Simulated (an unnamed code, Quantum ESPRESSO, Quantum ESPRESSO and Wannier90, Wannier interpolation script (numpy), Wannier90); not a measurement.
## 1T NiTe2 monolayer: spin Hall conductivity from Wannier functions

Aim: the intrinsic spin Hall conductivity of 1T NiTe2 monolayer and its change with filling.

Program: Quantum ESPRESSO and Wannier90. Level of theory: PBE, plane waves, spinors with spin–orbit coupling; Wannier interpolation. Results are calculated unless marked as measured.

Most raw output is cut from this account.

### 1. The starting structure

The cell holds 3 atoms: 1 Ni and 2 Te. Cell: a = 3.595 Å, b = 3.595 Å, c = 16.020 Å, α = 90.0°, β = 90.0°, γ = 120.0°. own sheet built from covalent radii, 13 A of vacuum; start for a relaxation. Vacuum lies along c.

Structure file:

```cif
data_structure
_symmetry_space_group_name_H-M 'P 1'
_symmetry_Int_Tables_number 1
_cell_length_a 3.5946
_cell_length_b 3.5946
_cell_length_c 16.0200
_cell_angle_alpha 90.000
_cell_angle_beta 90.000
_cell_angle_gamma 120.000
_cell_volume 179.27
loop_
_atom_site_label
_atom_site_type_symbol
_atom_site_fract_x
_atom_site_fract_y
_atom_site_fract_z
_atom_site_occupancy
Ni1 Ni 0.00000 0.00000 0.50000 1
Te2 Te 0.33333 0.66667 0.59437 1
Te3 Te 0.66667 0.33333 0.40563 1
```

 

### 2. Coarse relaxation

The built sheet is only a guess, so atoms and in-plane cell are relaxed first, cheaply: no spin–orbit coupling and a coarse mesh. The height of the cell is held.

input.yaml reads:

```yaml
crystal:
  lattice:
    - [3.59464, 0.0, 0.0]
    - [-1.79732, 3.11305, 0.0]
    - [0.0, 0.0, 16.02]
  atoms:
    - { symbol: Ni, position: [0.0, 0.0, 0.5] }
    - { symbol: Te, position: [0.33333333, 0.66666667, 0.59436716] }
    - { symbol: Te, position: [0.66666667, 0.33333333, 0.40563284] }
kpoints:
  mp_grid: { grid: [6, 6, 1] }
scf:
  occupations: { method: fermi_dirac, width: 0.05 }
  max_iter: 100
hamiltonian:
  xc: pbe
relax:
  adjacent_minimum: "off"
  f_tol: 0.05
  max_steps: 40
  cell: { fix: [c, alpha, beta] }
```

On the command line:

```console
$ dft run input.yaml --threads 4 --pin off --max-ram 10240MiB --backend cpu --events-out ev --progress --plain --runs-dir out
```

It took 4.5 s on 4 threads of Arm Neoverse V2, shared host; peak memory 0.49 GiB.

Relaxation path:

| step | energy less that of the first step (eV) | largest force component (eV/Å) | pressure (GPa) | volume (Å³) |
| --- | --- | --- | --- | --- |
| 1 | 0.0000 | 0.0075 | 0.65 | 179.27 |
| 2 | -0.0277 | 0.0894 | 0.11 | 188.27 |
| 3 | -0.0814 | 0.0616 | 0.26 | 198.12 |
| 4 | -0.0758 | 0.0957 | -0.10 | 204.41 |
| 5 | -0.0823 | 0.0843 | -0.18 | 200.62 |
| 6 | -0.0831 | 0.0192 | 0.01 | 200.43 |
| 7* | -0.0852 | 0.0185 | 0.02 | 200.43 |

Relaxation steps marked * repeat the geometry before them on a plane-wave basis chosen anew for their cell, so energy and pressure can jump there. Relaxation step 4 was tried and not accepted.

The run keeps the 12 symmetry operations that it works with, so distortions that break them were not tested.

| cell as run | before | after | change |
| --- | --- | --- | --- |
| a (Å) | 3.595 | 3.801 | +5.7 % |
| b (Å) | 3.595 | 3.801 | +5.7 % |

The atoms that moved most (Å, along periodic axes as changes of fractional coordinates times the final cell, across vacuum about the mean position):

| atom | dx | dy | dz | length |
| --- | --- | --- | --- | --- |
| Te2 | 0.000 | 0.000 | -0.161 | 0.161 |
| Te3 | 0.000 | 0.000 | 0.161 | 0.161 |

Final coordinates:

```
Ni Te
1.0
     3.80089    0.00000    0.00000
    -1.90044    3.29167    0.00000
     0.00000    0.00000   16.02000
Ni Te
1 2
Cartesian
  0.0000 0.0000 8.0100
  0.0000 2.1944 9.3612
  1.9004 1.0972 6.6588
```

### 3. Relaxation

A finer mesh and a tighter force limit finish the relaxation; a new start also renews the basis for the changed cell.

input.yaml reads:

```yaml
crystal:
  lattice:
    - [3.8008876698, 0.0, 0.0]
    - [-1.9004438349, 3.291665279, 0.0]
    - [0.0, 0.0, 16.02]
  atoms:
    - { symbol: Ni, position: [0.0, 0.0, 0.5] }
    - { symbol: Te, position: [0.3333333333, 0.6666666667, 0.5843468969] }
    - { symbol: Te, position: [0.6666666667, 0.3333333333, 0.4156531031] }
kpoints:
  mp_grid: { grid: [7, 7, 1] }
scf:
  occupations: { method: fermi_dirac, width: 0.05 }
  max_iter: 100
hamiltonian:
  xc: pbe
relax:
  adjacent_minimum: "off"
  f_tol: 0.01
  max_steps: 60
  cell: { fix: [c, alpha, beta] }
```

The job ended after 2.7 s (4 threads; peak memory 0.5 GiB; 9.3 s of CPU time).

Little changed from the start: no atom moved by 0.005 Å and no cell edge by 0.1 %.

The relaxations use PAW potentials, the runs below norm-conserving ones.

### 4. The state with spin–orbit coupling

A spin Hall current needs spin–orbit coupling here, so the states are spinors from the start. The run fixes the density and the energy scale for the windows of the Wannier step.

scf.in reads:

```
&control
  calculation = 'scf', prefix = 'w', outdir = './tmp', pseudo_dir = './pseudo'
/
&system
  ibrav = 0, nat = 3, ntyp = 2
  ecutwfc = 83
  occupations = 'smearing', smearing = 'fd', degauss = 0.003675
  nbnd = 59
  noncolin = .true., lspinorb = .true.
/
&electrons
  conv_thr = 1e-09, mixing_beta = 0.4, mixing_mode = 'plain', electron_maxstep = 100
/
CELL_PARAMETERS angstrom
 3.80260645 0.00000000 0.00000000
 -1.90130323 3.29315379 -0.00000000
 0.00000000 -0.00000000 16.02000000
ATOMIC_SPECIES
 Ni 1.0 Ni.upf
 Te 1.0 Te.upf
ATOMIC_POSITIONS crystal
 Ni 0.00000000 0.00000000 0.50000000
 Te 0.33333333 0.66666667 0.58412607
 Te 0.66666667 0.33333333 0.41587393
K_POINTS automatic
 6 6 1 0 0 0
```

On the command line:

```console
$ OMP_NUM_THREADS=1 mpirun -n 4 pw.x -nk 4 -in scf.in > scf.out
```

This step gave:

```yaml
fermi_energy: 1.496 eV
```

The run, held to time reversal, converged; its Fermi energy lies at 1.50 eV on this program's zero.

### 5. Reference path

A path that lies mostly off the mesh serves as the test of the interpolation.

bands.in reads:

```
&control
  calculation = 'bands', prefix = 'w', outdir = './tmp', pseudo_dir = './pseudo', verbosity = 'low'
/
&system
  ibrav = 0, nat = 3, ntyp = 2
  ecutwfc = 83
  occupations = 'smearing', smearing = 'fd', degauss = 0.003675
  nbnd = 59
  noncolin = .true., lspinorb = .true.
/
&electrons
  conv_thr = 1e-09, mixing_beta = 0.4, mixing_mode = 'plain', electron_maxstep = 100, diago_full_acc = .true.
/
CELL_PARAMETERS angstrom
 3.80260645 0.00000000 0.00000000
 -1.90130323 3.29315379 -0.00000000
 0.00000000 -0.00000000 16.02000000
ATOMIC_SPECIES
 Ni 1.0 Ni.upf
 Te 1.0 Te.upf
ATOMIC_POSITIONS crystal
 Ni 0.00000000 0.00000000 0.50000000
 Te 0.33333333 0.66666667 0.58412607
 Te 0.66666667 0.33333333 0.41587393
K_POINTS crystal_b
4
 0.00000000 0.00000000 0.00000000 10
 0.50000000 0.00000000 0.00000000 10
 0.33333333 0.33333333 0.00000000 10
 0.00000000 0.00000000 0.00000000 10
```

On the command line:

```console
$ OMP_NUM_THREADS=1 mpirun -n 4 pw.x -nk 4 -in bands.in > bands.out
```

### 6. Non-self-consistent run

This interface needs every point of a uniform mesh, without symmetry, and many empty states for the outer window.

nscf.in reads:

```
&control
  calculation = 'nscf', prefix = 'w', outdir = './tmp', pseudo_dir = './pseudo', verbosity = 'low'
/
&system
  ibrav = 0, nat = 3, ntyp = 2
  ecutwfc = 83
  occupations = 'smearing', smearing = 'fd', degauss = 0.003675
  nbnd = 122
  noncolin = .true., lspinorb = .true.
  nosym = .true., noinv = .true.
/
&electrons
  conv_thr = 1e-09, mixing_beta = 0.4, mixing_mode = 'plain', electron_maxstep = 100, diago_full_acc = .true.
/
CELL_PARAMETERS angstrom
 3.80260645 0.00000000 0.00000000
 -1.90130323 3.29315379 -0.00000000
 0.00000000 -0.00000000 16.02000000
ATOMIC_SPECIES
 Ni 1.0 Ni.upf
 Te 1.0 Te.upf
ATOMIC_POSITIONS crystal
 Ni 0.00000000 0.00000000 0.50000000
 Te 0.33333333 0.66666667 0.58412607
 Te 0.66666667 0.33333333 0.41587393
K_POINTS crystal
16
 0.0000000000 0.0000000000 0.0000000000 0.06250000
 0.0000000000 0.2500000000 0.0000000000 0.06250000
 0.0000000000 0.5000000000 0.0000000000 0.06250000
 ... (the rest of the uniform mesh)
```

On the command line:

```console
$ OMP_NUM_THREADS=1 mpirun -n 4 pw.x -nk 4 -in nscf.in > nscf.out
```

### 7. The interface to Wannier90

Overlaps between neighbouring points give spreads and the position operator; the spin matrices serve the spin current.

pw2wan.in reads:

```
&inputpp
  outdir = './tmp', prefix = 'w', seedname = 'w'
  write_mmn = .true., write_amn = .true., write_spn = .true., spn_formatted = .true.
/
```

On the command line:

```console
$ OMP_NUM_THREADS=1 mpirun -n 4 pw2wannier90.x -in pw2wan.in > pw2wannier90.out
```

### 8. Subspace and localisation

Wannier90 first disentangles the subspace, then fixes the gauge.

w.win reads:

```
num_wann = 28
num_bands = 94
exclude_bands = 1-28
dis_win_max = 18.7
dis_froz_max = 4.34
dis_num_iter = 200
dis_conv_tol = 1e-7
dis_mix_ratio = 0.8
num_iter = 200
conv_tol = 1e-6
conv_window = 4
num_print_cycles = 50
guiding_centres = true
spinors = true
spn_formatted = true
write_u_matrices = true
begin projections
f=0.000000,0.000000,0.500000:s;d
f=0.333333,0.666667,0.584126:s;p
f=0.666667,0.333333,0.415874:s;p
end projections
begin unit_cell_cart
ang
 3.80260645 0.00000000 0.00000000
 -1.90130323 3.29315379 -0.00000000
 0.00000000 -0.00000000 16.02000000
end unit_cell_cart
begin atoms_frac
Ni 0.00000000 0.00000000 0.50000000
Te 0.33333333 0.66666667 0.58412607
Te 0.66666667 0.33333333 0.41587393
end atoms_frac
mp_grid = 4 4 1
begin kpoints
 0.0000000000 0.0000000000 0.0000000000
 0.0000000000 0.2500000000 0.0000000000
 0.0000000000 0.5000000000 0.0000000000
 ... (the rest of the uniform mesh)
end kpoints
```

On the command line:

```console
$ OMP_NUM_THREADS=1 mpirun -n 4 wannier90.x w > wannier90.out
```

This step gave:

- gauge-invariant spread: 31.35 Å²
- diagonal spread: 0.02390 Å²
- off-diagonal spread: 6.539 Å²
- total spread: 37.91 Å²

### 9. Check of the interpolation

Before any sum the model is held against the path.

w.win reads:

```
(the same file with)
geninterp = true
```

On the command line:

```console
$ OMP_NUM_THREADS=1 postw90.x w > geninterp.out
```

Wannier model against the run's bands. Electronic bands along the path, in eV, zero at the Fermi level; # counts the bands kept:

| point | #15 | #16 | #17 | #18 | #19 | #20 | #21 | #22 |
| --- | --- | --- | --- | --- | --- | --- | --- | --- |
| Γ | 0.03 | 0.03 | 0.57 | 0.57 | 1.14 | 1.14 | 1.63 | 1.63 |
| halfway | -1.13 | -1.13 | -0.68 | -0.68 | 0.09 | 0.09 | 1.30 | 1.30 |
| M | -2.10 | -2.10 | -1.91 | -1.91 | 0.56 | 0.56 | 1.21 | 1.21 |
| halfway | -1.89 | -1.89 | -1.74 | -1.74 | 0.33 | 0.33 | 0.64 | 0.64 |
| K | -1.85 | -1.85 | -1.79 | -1.79 | 0.18 | 0.18 | 0.29 | 0.29 |
| halfway | -1.60 | -1.60 | -0.64 | -0.64 | 0.35 | 0.35 | 0.75 | 0.75 |
| Γ | 0.03 | 0.03 | 0.57 | 0.57 | 1.14 | 1.14 | 1.63 | 1.63 |

The same for DFT:

| point | #15 | #16 | #17 | #18 | #19 | #20 | #21 | #22 |
| --- | --- | --- | --- | --- | --- | --- | --- | --- |
| Γ | 0.03 | 0.03 | 0.57 | 0.57 | 1.14 | 1.14 | 1.63 | 1.63 |
| M | -2.10 | -2.10 | -1.91 | -1.91 | 0.56 | 0.56 | 1.21 | 1.21 |
| K | -1.83 | -1.83 | -1.76 | -1.76 | 0.13 | 0.13 | 0.25 | 0.25 |
| Γ | 0.03 | 0.03 | 0.57 | 0.57 | 1.14 | 1.14 | 1.63 | 1.63 |

This step gave:

```yaml
miss_along_the_path_near_the_fermi_energy_r_m_s: 0.0498 eV
miss_along_the_path_near_the_fermi_energy_largest: 0.1623 eV
```

### 10. Berry-phase sums

Now the model is summed over the zone. Several meshes show the convergence; the finer ones use the symmetry of the state to skip equivalent points.

A script takes Wannier90's subspace and gauge as they are, with no iterations of its own, and reads the exact spin matrices. Pairs of states closer than 0.02 eV are damped in the spin and orbital sums (the key broadening serves the optics alone). Meshes are rounded to multiples of the Wannier mesh, and the results are averaged over the point group, which imposes its zeros and equalities. The cell holds 16.0 Å along the normal, vacuum included. Logs give S/cm of that cell; tables and results give the sheet's conductance, and components with a current or field along the normal have no meaning.

berry.in reads:

```
seed = w
model = wannier90
reduce_mesh = true
fermi_energy = 1.49548
temperature = 100
threads = 4
electrons = 22
meshes = 48 48 1  104 104 1  160 160 1
outer_window = -12.11 18.7
frozen_window = -12.11 4.34
broadening = 0.2
```

On the command line:

```console
$ python berry.py berry.in
```

Elapsed: 3.2 s, on 4 threads; peak memory 0.14 GiB.

Counting electrons on the dense mesh moves the Fermi energy by -53 meV from the typed one; the mesh and smearing of the self-consistent run and the miss of the model all enter. All sums of the script use the moved value.

The model follows the run's bands within 1.5 eV of the Fermi energy to 50 meV r.m.s. and 162 meV at worst, inside the 50 and 400 meV that were set as limits.

On the meshes from coarse to fine the spin Hall component z:xy at 100 K reads 0.234, 0.255 and 0.265 (hbar/e) e²/h. The last step changes it by about 4 %.

T = 100 K, mesh [160, 160, 1]. The spin Hall conductivity, z:xy by shift of the Fermi energy, zero at the neutral filling:

| shift of the Fermi energy (eV) | spin Hall conductivity, z:xy ((hbar/e) e²/h) |
| --- | --- |
| -1.50 | -0.268 |
| -1.35 | -0.048 |
| -1.20 | 0.214 |
| -1.05 | 0.484 |
| -0.95 | 0.69 |
| -0.80 | 0.9 |
| -0.65 | 1.06 |
| -0.50 | 1.33 |
| -0.35 | 1.32 |
| -0.20 | 0.533 |
| -0.05 | 0.312 |
| 0.00 | 0.265 |
| 0.05 | 0.192 |
| 0.20 | 0.507 |
| 0.35 | 0.782 |
| 0.50 | 0.293 |
| 0.65 | 1.30 |
| 0.80 | 1.81 |
| 0.95 | 1.03 |
| 1.05 | 1.07 |
| 1.20 | 0.993 |
| 1.35 | 0.636 |
| 1.50 | 0.167 |

### 11. Spin Hall conductivity by postw90

postw90 gives one component by its own formula, as a check of size and sign.

w.win reads:

```
(the same file with)
berry = true
berry_task = shc
shc_method = qiao
berry_kmesh = 48 48 1
shc_alpha = 1
shc_beta = 2
shc_gamma = 3
kubo_adpt_smr = false
kubo_smr_fixed_en_width = 0.1
fermi_energy_min = 0.4955
fermi_energy_max = 2.4955
fermi_energy_step = 0.1
```

On the command line:

```console
$ OMP_NUM_THREADS=1 mpirun -n 4 postw90.x w > shc.out
```

T = 0 K, mesh [48, 48, 1]. Table of spin Hall conductivity, z:xy by shift of the Fermi energy, zero at the Fermi energy typed for the model:

| shift of the Fermi energy (eV) | spin Hall conductivity, z:xy ((hbar/e) e²/h) |
| --- | --- |
| -1.000 | 0.68 |
| -0.900 | 0.774 |
| -0.800 | 0.759 |
| -0.700 | 0.832 |
| -0.600 | 1.00 |
| -0.500 | 1.11 |
| -0.400 | 0.981 |
| -0.300 | 0.634 |
| -0.200 | 0.31 |
| -0.100 | 0.168 |
| 0.000 | 0.021 |
| 0.100 | 0.258 |
| 0.200 | 0.673 |
| 0.300 | 0.577 |
| 0.400 | 0.293 |
| 0.500 | 0.406 |
| 0.600 | 1.05 |
| 0.700 | 1.52 |
| 0.800 | 1.13 |
| 0.900 | 1.04 |
| 1.000 | 1.02 |

The scan is centred on the Fermi energy typed for the model. At zero temperature and on this coarse mesh it is a rough check: at zero shift it gives 0.021 against 0.265 from the script's dense sum, whose Fermi energy is moved by -53 meV.

### 12. A check by hand

The log gives 64.1 (ħ/e) × S/cm for a cell 16.02 Å high. A sheet's conductance is that value times the height: 64.1 S/cm × 16.02×10⁻⁸ cm = 1.027×10⁻⁵ S. One quantum is e²/h = 3.874×10⁻⁵ S, so the sheet carries 0.265 (ħ/e) × e²/h, whatever the vacuum.

### 13. Summary of results

* spin Hall conductivity z:xy (spin:current,field) at 100 K: 0.265 (hbar/e) e²/h
* Wannier functions: 28, miss along the path 50 meV r.m.s. near the Fermi energy

The spin Hall conductivity z:xy is 0.265 (hbar/e) e²/h. Within ±1.0 eV this spin Hall component is largest in size, about 2.0, with the Fermi energy shifted by 0.75 eV; away from zero shift the mesh wasn't checked. Only the intrinsic part is computed; wherever there are carriers, scattering adds side-jump and skew parts of either sign.

[Logs and program files are shortened in this print: banners, set-up blocks, solver, clock and traceback lines can be left out without a mark of their own.]

[Logs are printed without paths, hosts, clocks, repeated set-up lines and the standing remarks that a program may print on its own settings, such as how far it seeks lower states.]

[Hosts, paths, dates, database ids (printed as entryN), source tags and the programs' standing remarks are cut or masked in the printed files.]

[Where a cell is said to come from a database of computed structures, the database is the Materials Project.]

[Lattice constants of own cells that a recipe calls measured were typed without a cited source.]

[This study's Quantum ESPRESSO runs used version 7.5.]
